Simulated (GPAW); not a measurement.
# MoSeS (2H monolayer (Janus)): G0W0 on several meshes in GPAW

Wanted: mesh dependence and cost of G0W0 for MoSeS (2H monolayer (Janus)).

Calculated with GPAW 26.7.0; PBE and many-body steps on it, plane waves.

Report form: the programs' logs are mostly left out.

### Step 1. The structure

The cell holds 3 atoms: 1 Mo, 1 S and 1 Se. Its edges and angles: a = 3.249 Å, b = 3.249 Å, c = 14.500 Å, α = 90.0°, β = 90.0°, γ = 120.0°. Vacuum lies along c.

As a file:

```xyz
3
Lattice="3.2493 0.0000 0.0000 -1.6246 2.8140 0.0000 0.0000 0.0000 14.5000" Properties=species:S:1:pos:R:3
Mo    0.0000    1.8760    7.3082
S     1.6246    0.9380    8.8376
Se    1.6246    0.9380    5.6042
```

The structure was relaxed with PBE. The runs that relaxed it are not among those shown.

### Step 2. Empty states on the mesh, 9×9×1 mesh, 225 bands

This step: GPAW 26.7.0; DFT, PBE, plane waves, PAW.

The sums over transitions need many empty states on a uniform mesh; this step solves for them.

run.py

```python
import json
import numpy as np
from gpaw.mpi import world
from gpaw import GPAW

calc = GPAW('gs.gpw').fixed_density(kpts={'size': (9, 9, 1), 'gamma': True},
    parallel={'domain': 1, 'band': 1},
    txt='nscf.txt')
calc.diagonalize_full_hamiltonian(nbands=225)
calc.write('full.gpw', mode='all')
res = {}
kpts = calc.get_ibz_k_points()
res['kpts'] = kpts
res['eigenvalues'] = [calc.get_eigenvalues(kpt=k) for k in range(len(kpts))]
res['n_electrons'] = calc.get_number_of_electrons()

if world.rank == 0:
    with open('result.json', 'w') as f:
        json.dump(res, f, default=lambda x: x.tolist())
```

The run is started by

```bash
mpirun -n 8 gpaw python run.py
```

Wall time 53 s (8 MPI ranks of Intel Xeon Platinum 8375C at 2.90GHz (Ice Lake), shared host); peak memory 5.5 GiB.

Numbers from this step:

- gap: 1.556 eV
- k of the valence top: 0.3333, 0.3333, 0
- k of the conduction bottom: 0.3333, 0.3333, 0
- least direct gap: 1.556 eV
- k points computed: 12
- lowest point of the top converged band, above the valence top: 76.1701 eV

On this mesh the gap is 1.556 eV.

### Step 3. 9×9×1

Now the one-shot GW correction: screening in the RPA, then the self-energy of the levels asked for.

This step: G0W0 on PBE, plane waves, PAW.

run.py

```python
import json
import numpy as np
from gpaw.mpi import world
from gpaw.response.g0w0 import G0W0

gw = G0W0('full.gpw',
    filename='gw',
    kpts=[0, 6],
    bands=(11, 15),
    ecut=48,
    nbands=100,
    truncation='2D',
    integrate_gamma='sphere',
    q0_correction=True,
    frequencies={'type': 'nonlinear', 'domega0': 0.15, 'omega2': 15.0},
    eta=0.1,
    nblocksmax=True)
gw.calculate()
res = {mode: {k: v for k, v in r.items() if k != 'sigma_eskwn'}
       for mode, r in gw.all_results.items()}

if world.rank == 0:
    with open('result.json', 'w') as f:
        json.dump(res, f, default=lambda x: x.tolist())
```

The run is started by

```bash
mpirun -n 8 gpaw python run.py
```

Elapsed: 2.2 min, on 8 MPI ranks; peak memory 3.2 GiB; 17 min of CPU time.

Numbers from this step:

```
G0W0 gap on the points computed              : 2.476 eV
least direct G0W0 gap on the computed points : 2.476 eV
Z at the valence top                         : 0.7268
Z at the conduction bottom                   : 0.7280
starting gap on the mesh                     : 1.556 eV
k of the valence top                         : 0.3333, 0.3333, 0
k of the conduction bottom                   : 0.3333, 0.3333, 0
```

The gap on the mesh goes from 1.56 eV to 2.48 eV, a correction of +0.92 eV.

### Step 4. Empty states on the mesh, 6×6×1 mesh, 110 bands

This step: DFT, PBE, plane waves, PAW.

run.py

```python
import json
import numpy as np
from gpaw.mpi import world
from gpaw import GPAW

calc = GPAW('gs.gpw').fixed_density(kpts={'size': (6, 6, 1), 'gamma': True},
    nbands=128,
    convergence={'bands': 110},
    txt='nscf.txt')
calc.write('full.gpw', mode='all')
res = {}
kpts = calc.get_ibz_k_points()
res['kpts'] = kpts
res['eigenvalues'] = [calc.get_eigenvalues(kpt=k) for k in range(len(kpts))]
res['n_electrons'] = calc.get_number_of_electrons()

if world.rank == 0:
    with open('result.json', 'w') as f:
        json.dump(res, f, default=lambda x: x.tolist())
```

The run is started by

```bash
mpirun -n 8 gpaw python run.py
```

Elapsed: 22 s, on 8 MPI ranks; peak memory 1.4 GiB; 2.7 min of CPU time.

This step gave:

| Quantity | Value |
| --- | --- |
| gap | 1.556 eV |
| k of the valence top | 0.3333, 0.3333, 0 |
| k of the conduction bottom | 0.3333, 0.3333, 0 |
| least direct gap | 1.556 eV |
| k points computed | 7 |
| lowest point of the top converged band, above the valence top | 45.14 eV |

On this mesh the gap is 1.556 eV.

### Step 5. 6×6×1

This step: G0W0 on PBE, plane waves, PAW.

run.py

```python
import json
import numpy as np
from gpaw.mpi import world
from gpaw.response.g0w0 import G0W0

gw = G0W0('full.gpw',
    filename='gw',
    kpts=[0, 4],
    bands=(11, 15),
    ecut=48,
    nbands=100,
    truncation='2D',
    integrate_gamma='sphere',
    q0_correction=True,
    frequencies={'type': 'nonlinear', 'domega0': 0.15, 'omega2': 15.0},
    eta=0.1,
    nblocksmax=True)
gw.calculate()
res = {mode: {k: v for k, v in r.items() if k != 'sigma_eskwn'}
       for mode, r in gw.all_results.items()}

if world.rank == 0:
    with open('result.json', 'w') as f:
        json.dump(res, f, default=lambda x: x.tolist())
```

The run is started by

```bash
mpirun -n 8 gpaw python run.py
```

Run time: 44 s. Hardware: 8 MPI ranks; peak memory 2.6 GiB; 5.3 min of CPU time.

Numbers from this step:

```yaml
g0w0_gap_on_the_points_computed: 2.509 eV
least_direct_g0w0_gap_on_the_computed_points: 2.509 eV
z_at_the_valence_top: 0.7264
z_at_the_conduction_bottom: 0.7271
starting_gap_on_the_mesh: 1.556 eV
k_of_the_valence_top: 0.3333, 0.3333, 0
k_of_the_conduction_bottom: 0.3333, 0.3333, 0
```

Against G0W0 in GPAW (9×9×1 mesh, 100 bands, screening to 48 eV, full frequency, Hilbert transform), the gap moves by +0.033 eV.

### Step 6. The runs together

Times are wall times on 8 MPI ranks of Intel Xeon Platinum 8375C at 2.90GHz (Ice Lake), shared host, good to a factor of about two.

```csv
run,mesh,bands,screening cutoff (eV),DFT gap (eV),gap on the mesh (eV),direct (eV),time
9×9×1,9×9×1,100,48,1.556,2.476,2.476,2.2 min
6×6×1,6×6×1,100,48,1.556,2.509,2.509,44 s
```

### Step 7. What came out

```
9×9×1        : 2.476 eV
6×6×1        : 2.509 eV
known limits : not at the basis limit; no spin-orbit coupling
```

In words: 6×6×1: +0.033 eV against 9×9×1. Bands and cutoff are finite, so the gap is not at the basis limit. The miss can reach some tenths of an eV and take either sign; the mesh is an error of its own. These stock PAW sets were not made for GW; the filled d or f shell of Se lies in the frozen core, which bears on start and correction. In the G0W0 runs levels were corrected at 2 k points alone, so a gap called «on the mesh» is the least over those, and an edge elsewhere would be missed. The many-body steps are scalar-relativistic: spin-orbit coupling is not in them.

[Paths, hosts, dates, memory and timing lines, banners, echoed tables and standing remarks are left out of the program output.]

[Logs are printed without paths, hosts, clocks, repeated set-up lines and the standing remarks that a program may print on its own settings, such as how far it seeks lower states.]

[Runs of the session that timed out or met a known fault of the program may be left out.]

[Hosts, paths, dates, database ids (printed as entryN), source tags and the programs' standing remarks are cut or masked in the printed files.]
